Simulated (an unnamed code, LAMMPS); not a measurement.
# Liquid dimethyl carbonate at 340 K (96 atoms): cost and accuracy of settings, part 2 of 4

One fixed geometry of liquid dimethyl carbonate at 340 K (96 atoms) is solved on a ladder of settings. A setting counts as converged where the r.m.s. difference of forces stays under 1 % of the r.m.s. force.

unnamed code; Kohn-Sham DFT, PBE+D4, PAW (set soft_2), plane waves.

The cell: 24 C, 24 O and 48 H. The network of contacts between molecules at the start is that of the classical potential that made the cell. The density was typed from a rule of thumb and may lie off the real one at this temperature. Only the Γ point is sampled, in a cell whose shortest periodic width is 10 Å.

So far. Step 3 (Plane-wave single point): The r.m.s. force component of 0.97 eV/Å and the pressure of -0.19 GPa set the scale for the differences below.

### 4. Charge +1 (smearing 0.025 eV, spin polarised)

One electron is taken out with the atoms held, which probes the frontier levels; spin is allowed. Besides, the occupations change to fermi-dirac smearing of 0.025 eV.

Input file input.yaml:

```yaml
crystal:
  lattice:
    - [10.37986, 0.0, 0.0]
    - [0.0, 10.37986, 0.0]
    - [0.0, 0.0, 10.37986]
  atoms:
    [... the 96 atom lines of step 3 ...]
total_charge: 1
kpoints:
  mp_grid: { grid: [1, 1, 1] }
hamiltonian:
  xc: pbe
  dispersion: d4
scf:
  occupations: { method: fermi_dirac, width: 0.025 }
  lower_state_search: "off"
output:
  forces: true
  stress: true
  populations: true
  dos:
    method: { smearing: { sigma: 0.15 } }
    de: 0.1
    projected: { site_lists: { C: [C], H: [H], O: [O] } }
  eigenvalues: true
  write_density: true
  write_potential: true
  volumetric_format: npy
magnetization:
  spin_polarized: true
```

Started as:

```console
$ dft run input.yaml --threads 4 --pin off --max-ram 8192MiB --backend cpu --events-out ev --progress --plain --runs-dir out
```

Numbers of over 12 decimals in the logs are rounded to 6 here.

What it wrote:

```text
[...]
Crystal: 96 atoms, lattice volume = 1118.342 Å³
Basis set: ecut = 420 eV, 21879 PW (Γ), exchange–correlation on 144×144×144 points (8 copies of the dense FFT grid, shifted against one another)
Bands: 240, of which v1, the nominal top of the filled ones, is band 144 counted from 1 (143 counted from 0)
Symmetry: 1 space group operations
[...]
k-points: 1
[...]
SCF iter   1: F=—  HF=-20446.922814 eV  |F-HF|=—  |Δ(HF+E_count)|=         —  Δρ=5.78e-2 (↑5.78e-2 ↓5.78e-2)  dr2=1.54e2  dr2_m=0.00e0  M=0.000 μB ∫|m|=0.000 μB  β_m=0.30  ethr=3.10e-3  ⟨swp⟩=6.0  Hψ=1084  notcnv=0  defer=9
[...]
spin=Collinear: Resta preconditioning applied to the charge; magnetization (m = ρ↑ − ρ↓) channel mixes plain (no charge-response kernel on spin).
SCF iter   2: F=—  HF=-20412.653086 eV  |F-HF|=—  |Δ(HF+E_count)|=    3.43e1  Δρ=3.64e-2 (↑3.64e-2 ↓3.64e-2)  dr2=5.41e1  dr2_m=0.00e0  M=0.000 μB ∫|m|=0.000 μB  β_m=0.47  ethr=3.10e-3  ⟨swp⟩=3.0  Hψ=413  notcnv=0  defer=91
SCF iter   3: F=—  HF=-20400.744727 eV  |F-HF|=—  |Δ(HF+E_count)|=    1.19e1  Δρ=2.39e-2 (↑2.39e-2 ↓2.39e-2)  dr2=2.69e1  dr2_m=0.00e0  M=0.000 μB ∫|m|=0.000 μB  β_m=0.42  ethr=3.10e-3  ⟨swp⟩=3.0  Hψ=500  notcnv=0  defer=88
[...]
SCF iter  49: F=-20394.140399 eV  HF=-20394.140399 eV  |F-HF|=5.09e-10  |Δ(HF+E_count)|=  5.82e-11  Δρ=2.68e-7 (↑1.12e-7 ↓2.68e-7)  dr2=7.35e-10  dr2_m=3.22e-10  M=0.962 μB ∫|m|=1.061 μB  β_m=0.19  ethr=1.45e-12  ⟨swp⟩=4.0  Hψ=1614  notcnv=0
SCF iter  50: F=-20394.140399 eV  HF=-20394.140399 eV  |F-HF|=9.46e-11  |Δ(HF+E_count)|=  8.00e-11  Δρ=1.18e-7 (↑6.19e-8 ↓1.18e-7)  dr2=1.24e-10  dr2_m=6.77e-11  M=0.962 μB ∫|m|=1.061 μB  ethr=1.00e-12  ⟨swp⟩=5.0  Hψ=1805  notcnv=0
SCF 1 converged in 50 iterations: F = -20394.140399 eV  dr2 = 1.24e-10
[...]
SCF converged after 50 iterations
Magnetization: 0.9618 μB (143.9809 up, 143.0191 down)
Absolute magnetization: 1.0619 μB (∫|ρ↑−ρ↓|, with the PAW one-centre terms)
[...]
Per-site moments (μB) at R_I (Å): [(0.000216866, 0.444854), (0.016952, 0.572512), (-0.00244027, 0.512541), (0.051059, 0.512541), (0.00575452, 0.559403), [...]
Free energy (F): -20394.140399 eV
[...]
Internal energy: -20394.081520 eV  (E = F + TS)
E sigma→0 (E₀):  -20394.110960 eV
Entropy (-TS):   -0.058879 eV (-0.613 meV/atom)
Fermi energy:    -2.238950 eV
[...]
Σ components = -20394.140399   (vs F -20394.140399, Δ=0.00e0)
--- Forces (eV/Å), atoms counted from 1 ---
  atom   1  C      0.09409182     0.46152034     1.27751696
  atom   2  O     -0.71682316     1.38467899    -1.02636144
  atom   3  C      1.18070448    -1.18411211     1.11542548
  atom   4  O     -0.86616292    -1.26876541    -0.82584419
[...]
atom  96  H      1.41312235    -1.98048008     0.04112802
  max |Σ_I F_I| component: 4.37e-6 eV/Å
--- Stress (GPa, compression-positive) ---
       -0.482317       0.194207       0.648902
        0.194208       0.463900      -1.259167
        0.648903      -1.259166      -0.075419
  P = ⅓ Tr σ = -0.0313 GPa (-0.313 kbar)
--- Band table (eV) ---
[...]
--- Löwdin populations: 96 sites ---
  site symbol       q [e]    m [muB]
     0      C      4.2180     0.0006
     1      O      6.2431     0.0265
     2      C      3.2890    -0.0075
[...]
95      H      0.7763     0.0000
  spilling = 0.014015 (of n_electrons = 287.000000)
```

Elapsed: 48 s, on 4 threads of Arm Neoverse V2, shared host; peak memory 1.7 GiB.

The program notes that spin was on with no starting moments.

Keys that differ from the reference: magnetization.spin_polarized = true, scf.lower_state_search = "off", scf.occupations.width = 0.025 and total_charge = 1.

Forces differ from the reference by 122 meV/Å r.m.s., 13 % of their size. It took 48 s and 50 cycles; the reference's time can't be set against it, since the two runs asked for unlike analyses. The charged cell sits on a uniform background, and 5 levels, counted over both spins, are partly filled, with a moment of 0.96 μB; smearing, self-interaction or a start without moments can each leave the charge so.

The run gave:

```yaml
free_energy: -20394.1404 eV
free_energy_per_atom: -212.4390 eV/atom
scf_cycles: 50
pressure: -0.03128 GPa
r_m_s_force_component: 0.9639 eV/Å
longest_force: 4.545 eV/Å
fermi_energy: -2.239 eV
levels_partly_filled_by_over_2_per_cent: 5
total_moment: 0.9618 μB
absolute_moment: 1.062 μB
spilling_of_the_projection: 0.01401
```

Length of the force by element and coordination:

```tsv
element	coordination	atoms	mean length of the force (eV/Å)	spread	least	most
C	all	24	2.09	0.883	0.603	4.55
C	3	8	1.90	0.763	0.603	3.02
C	4	16	2.19	0.923	1.01	4.55
H	all	48	1.00	0.568	0.0592	2.54
O	all	24	1.67	0.739	0.0936	2.86
O	1	8	1.37	0.787	0.0936	2.86
O	2	16	1.82	0.663	0.694	2.70
```

Löwdin charges by element and coordination (they lack the spilled electrons, 0.042 e an atom on average):

```tsv
element	coordination	atoms	mean charge (e)	spread	least	most
C	all	24	0.0895	0.435	-0.247	0.711
C	3	8	0.705	0.0043	0.699	0.711
C	4	16	-0.218	0.0146	-0.247	-0.184
H	all	48	0.208	0.0146	0.177	0.237
O	all	24	-0.296	0.0665	-0.415	-0.227
O	1	8	-0.388	0.0161	-0.415	-0.359
O	2	16	-0.25	0.0129	-0.269	-0.227
```

Magnetic moments by element and coordination:

```tsv
element	coordination	atoms	mean moment (μB)	spread	least	most
C	all	24	1.0e-4	0.0016	-0.0024	0.0035
C	3	8	-0.0017	6.0e-4	-0.0024	-4.0e-4
C	4	16	0.001	0.0011	2.0e-4	0.0035
H	all	48	0.0014	0.002	0	0.0077
O	all	24	0.0202	0.0143	0.0035	0.0511
O	1	8	0.0227	0.0169	0.0035	0.0511
O	2	16	0.0189	0.0126	0.0036	0.0432
```

States in the cell by windows of 1 eV, zero at the Fermi level; the larger projections on atomic orbitals stand beside the total:

```tsv
from (eV)	to (eV)	total up	total down	O p	C p	H s	O s	C s
-18	-13	0.0	0.0	0.0	0.0	0.0	0.0	0.0
-13	-12	0.4	0.4	0.3	0.0	0.1	0.0	0.3
-12	-11	7.6	7.6	5.4	0.9	2.6	0.1	6.0
-11	-10	5.7	5.5	1.7	0.7	3.4	0.6	4.7
-10	-9	2.3	2.5	0.8	0.3	1.4	0.3	2.0
-9	-8	0.0	0.0	0.0	0.0	0.0	0.0	0.0
-8	-7	8.0	8.0	4.2	3.8	3.0	2.0	2.7
-7	-6	8.0	8.0	7.3	6.0	1.3	1.0	0.2
-6	-5	15.8	15.8	16.1	9.3	2.2	3.0	0.4
-5	-4	12.6	12.2	8.1	10.7	4.9	0.5	0.1
-4	-3	11.9	12.3	10.2	9.0	3.7	0.9	0.2
-3	-2	13.2	13.0	8.5	10.9	5.6	0.7	0.1
-2	-1	10.7	10.8	8.5	6.5	4.9	1.0	0.1
-1	0	23.3	22.2	37.6	3.2	4.2	0.1	0.1
0	1	0.3	1.6	1.6	0.2	0.2	0.0	0.0
1	5	0.0	0.0	0.0	0.0	0.0	0.0	0.0
```

Between -23 and -18 eV lie 48 more states.

The levels nearest the highest filled one (over half full), pooled over k-points and spins:

```tsv
level less the highest filled one (eV)	occupation
-0.108	0.991
-0.0875	0.979
-0.0513	0.917
-0.0266	0.804
-0.0193	0.753
0	0.585
5.81	0
5.81	0
5.90	0
5.91	0
6.01	0
6.03	0
```

Spin density in the ac plane at fractional y = 0.316, with atoms of C and O and H within 0.2 Å of it.

Ten even steps from '_' (-0.06 × 1e-2 e/Å³) to '@' (3.08 × 1e-2 e/Å³), each cell a mean:
```
__________________________________________________________
__________________________________________________________
__________________________________________________________
__________________________________________________________
__________________________________________________________
__________________________________________________________
__________________..--::__________________________________
__________________..@@@@::________________________________
____________________==**::________________________________
__________________________________________________________
__________________________________________________________
__________________________________________________________
__________________________________________________________
__________________________________________________________
______________________________________________________..__
______________________________________________________..__
________________......____________________________________
__________________....____________________________________
__________________________________________________________
__________________________________________________________
__________________________________________________________
__________________....____________________________________
__________________________________________________________
__________________________________________________________
```
Columns run along a (10.4 Å), rows up along c (10.4 Å). Atoms in or near the plane, at fractional coordinates: C at (0.47, 0.78), O at (0.37, 0.68), H at (0.93, 0.83), H at (0.91, 0.21), H at (0.94, 0.37), C at (0.34, 0.23), H at (0.44, 0.28).

Electrostatic potential energy in the ac plane at fractional y = 0.316, with atoms of C and O and H within 0.2 Å of it. With pseudopotentials it is smooth inside the atoms' cores, unlike the true potential.

Ten even steps from '_' (-31 eV) to '@' (5 eV), each cell a mean:
```
@@@@@@@@@@@@@@@@@@@@@@@@@@@@@@@@@@@@@@@@@@@@@@@@@@@@@@@@@@
@@@@@@@@@@@@@@@@@@@@@@@@@@@@@@@@@@@@@@@@@@@@@@@@@@@@@@@@@@
@@@@@@@@@@@@@@@@@@@@@@@@@@%%@@@@@@@@@@@@@@@@@@@@@@@@%%##%%
@@@@@@@@@@@@@@@@@@@@@@%%##++**%%@@@@@@@@@@@@@@@@@@%%--..**
@@@@@@@@@@@@@@@@@@@@@@##::____==%%@@@@@@@@@@@@@@%%##--::##
@@@@@@@@@@@@@@@@@@@@%%**..____--%%@@@@@@@@@@@@%%%%**==**%%
@@@@@@@@@@@@@@@@@@++____::----##%%@@@@@@@@@@%%%%%%##**##%%
@@@@@@@@@@@@@@@@@@::____::##%%@@@@@@@@@@@@@@@@%%@@%%%%%%%%
@@@@@@@@@@@@@@@@@@**::::**@@@@@@@@@@@@@@@@@@@@@@@@@@@@@@@@
@@@@@@@@@@@@@@@@@@@@@@@@@@@@@@@@@@@@@@@@@@@@@@@@@@@@@@@@@@
@@@@@@@@@@@@@@@@@@@@@@@@@@@@@@@@@@@@@@@@@@@@@@@@@@@@@@@@@@
@@@@@@@@@@@@@@@@@@@@@@@@@@@@@@@@@@@@@@@@@@@@@@@@@@@@@@@@@@
@@@@@@@@@@@@@@@@@@@@@@@@@@@@@@@@@@@@@@@@@@@@@@@@@@@@@@@@@@
@@@@@@@@@@@@@@@@@@@@@@@@@@@@@@@@@@@@@@@@@@@@@@@@@@@@%%##%%
@@@@@@@@@@@@@@@@@@@@@@@@@@@@@@@@@@@@@@@@@@@@@@@@@@%%++..++
@@@@@@@@@@@@@@%%##%%@@@@@@%%@@@@@@@@@@@@@@@@%%%%%%**==::**
@@@@@@@@@@@@%%==--++++**==--%%@@@@@@@@@@@@%%####**::..++%%
@@@@@@@@@@@@@@##--____......%%@@@@@@@@@@@@@@%%%%##==::++%%
@@@@@@@@@@@@@@%%--____..**%%@@@@@@@@@@@@@@@@@@@@%%**..==%%
@@@@@@@@@@@@@@%%**--::++%%@@@@@@@@@@@@@@@@@@@@@@@@##==++@@
@@@@@@@@@@@@@@@@%%####%%@@@@@@@@@@@@@@@@@@@@@@@@@@@@@@@@@@
@@@@@@@@@@@@@@@@@@@@@@@@@@@@@@@@@@@@@@@@@@@@@@@@@@@@@@@@@@
@@@@@@@@@@@@@@@@@@@@@@@@@@@@@@@@@@@@@@@@@@@@@@@@@@@@@@@@@@
@@@@@@@@@@@@@@@@@@@@@@@@@@@@@@@@@@@@@@@@@@@@@@@@@@@@@@@@@@
```
Columns run along a (10.4 Å; values clipped at the 3rd and 97th percentile), rows up along c (10.4 Å). Atoms in or near the plane, at fractional coordinates: C at (0.47, 0.78), O at (0.37, 0.68), H at (0.93, 0.83), H at (0.91, 0.21), H at (0.94, 0.37), C at (0.34, 0.23), H at (0.44, 0.28).

### 5. Support functions high

The cell is solved in localised support functions.

This step: Kohn-Sham DFT, PBE+D4, PAW (set soft_2), localised support functions (high) (unnamed code).

input.yaml, the sections that differ from step 4:

```yaml
scf:
  occupations: { method: fermi_dirac, width: 0.05 }
  eigensolver: { kind: { support_functions: { accuracy: high } } }
  max_iter: 150
output:
  forces: true
  stress: true
  populations: true
  dos:
    method: { smearing: { sigma: 0.15 } }
    de: 0.1
    projected: { site_lists: { C: [C], H: [H], O: [O] } }
  eigenvalues: true
# crystal, kpoints, hamiltonian: as in step 4
# total_charge: removed
# magnetization: removed
```

What it wrote:

```text
Warning: scf.eigensolver.kind.support_functions: disabling space-group detection — the functions' gradient is summed over unrotated k-points, so no spatial operation reduces the k-mesh or symmetrises the density; time reversal is kept, so that k and −k are solved as one point where they differ and the mesh holds both, and exact exchange and, on two spinor components, a DFT+U term hold to it where the run has them: [...]
Warning: basis.ecutwfc = 631 eV, auto-derived: no grid that the accuracy of the support functions lays serves the files at the lower one that their records recommend; a deck with other species or settings can derive another value
settings of this run that can trade accuracy for cost: scf.eigensolver.kind.support_functions [...]
Engine: dft, aarch64-unknown-linux-gnu
Pseudopotentials: kind: paw
Pseudopotential: C, paw, valence charge 4, recommended cutoff 420 eV (normal), C.paw
Pseudopotential: O, paw, valence charge 6, recommended cutoff 420 eV (normal), O.paw
Pseudopotential: H, paw, valence charge 1, recommended cutoff 420 eV (normal), H.paw
[... 5 lines on functional and potentials left out ...]
Error: memory limit exceeded: the `scf loop` phase needs 8.64 GiB against the run's memory maximum of 8.00 GiB; largest carriers: support functions 5.97 GiB, kept support functions 0.96 GiB, density mixer 0.54 GiB, unmodelled-tail allowance 0.36 GiB, ion tables 0.30 GiB; [...]
with nothing else changed it takes a maximum of at least 8.64 GiB, with nothing to spare, and 9.50 GiB leaves up to a tenth: --max-ram 9.50GiB where that set the maximum, else more of the term that did, and with no share typed, where 9.50 GiB is over 0.88 of the host's memory or its container's limit, [...]
```

Wall time 4.8 s (4 threads); peak memory 0.54 GiB.

The run ended with an error.

The program's message: “Error: memory limit exceeded: the `scf loop` phase needs 8.64 GiB against the run's memory maximum of 8.00 GiB; largest carriers: support functions 5.97 GiB, kept support functions 0.96 GiB, density m …”

The refusal is over memory: the job needs 8.64 GiB where 8.00 GiB were allowed.

### 6. Support functions high

After the refusal for memory the run is tried again with basis.xc_grid typed, in the hope of saving memory. Against the reference, the basis becomes support functions and the exchange-correlation grid changes.

Edit input.yaml of step 5 so:

```diff
@@ -25 +25,3 @@
   eigenvalues: true
+basis:
+  xc_grid: 1
```

What it wrote:

```text
Warning: scf.eigensolver.kind.support_functions: disabling space-group detection — the functions' gradient is summed over unrotated k-points, so no spatial operation reduces the k-mesh or symmetrises the density; time reversal is kept, so that k and −k are solved as one point where they differ and the mesh holds both, and exact exchange and, on two spinor components, a DFT+U term hold to it where the run has them: [...]
Warning: basis.ecutwfc = 631 eV, auto-derived: no grid that the accuracy of the support functions lays serves the files at the lower one that their records recommend; a deck with other species or settings can derive another value
Warning: support functions under the default level of basis.xc_grid: at basis.xc_grid: 1 exchange and correlation are summed on fewer points, where forces can miss the bounds of the functions' level; take no difference of energies between a run at 1 and one at another level, and run at basis.xc_grid: [...]
settings of this run that can trade accuracy for cost: scf.eigensolver.kind.support_functions [...]
Engine: dft, aarch64-unknown-linux-gnu
Pseudopotentials: kind: paw
Pseudopotential: C, paw, valence charge 4, recommended cutoff 420 eV (normal), C.paw
Pseudopotential: O, paw, valence charge 6, recommended cutoff 420 eV (normal), O.paw
Pseudopotential: H, paw, valence charge 1, recommended cutoff 420 eV (normal), H.paw
Functional definition: PBE
  parameter kappa = 0.804
  parameter beta = 0.066725
  exchange = pbe_x(kappa = kappa, mu = beta*pi^2/3)
  correlation = pbe_c(beta = beta)
Error: memory limit exceeded: the `scf loop` phase needs 8.60 GiB against the run's memory maximum of 8.00 GiB; largest carriers: support functions 5.97 GiB, kept support functions 0.96 GiB, density mixer 0.54 GiB, unmodelled-tail allowance 0.36 GiB, iteration grids 0.32 GiB; [...]
with nothing else changed it takes a maximum of at least 8.60 GiB, with nothing to spare, and 9.46 GiB leaves up to a tenth: --max-ram 9.46GiB where that set the maximum, else more of the term that did, and with no share typed, where 9.46 GiB is over 0.88 of the host's memory or its container's limit, [...]
```

It took 4.8 s on 4 threads; peak memory 0.53 GiB.

The run ended with an error.

The program's message: “Error: memory limit exceeded: the `scf loop` phase needs 8.60 GiB against the run's memory maximum of 8.00 GiB; largest carriers: support functions 5.97 GiB, kept support functions 0.96 GiB, density m …”

The refusal is over memory: the job needs 8.60 GiB where 8.00 GiB were allowed.

(Part 2 of 4 ends here.)

[Logs are printed without paths, hosts, clocks, repeated set-up lines and the standing remarks that a program may print on its own settings, such as how far it seeks lower states.]

[Hosts, paths, dates, database ids (printed as entryN), source tags and the programs' standing remarks are cut or masked in the printed files.]
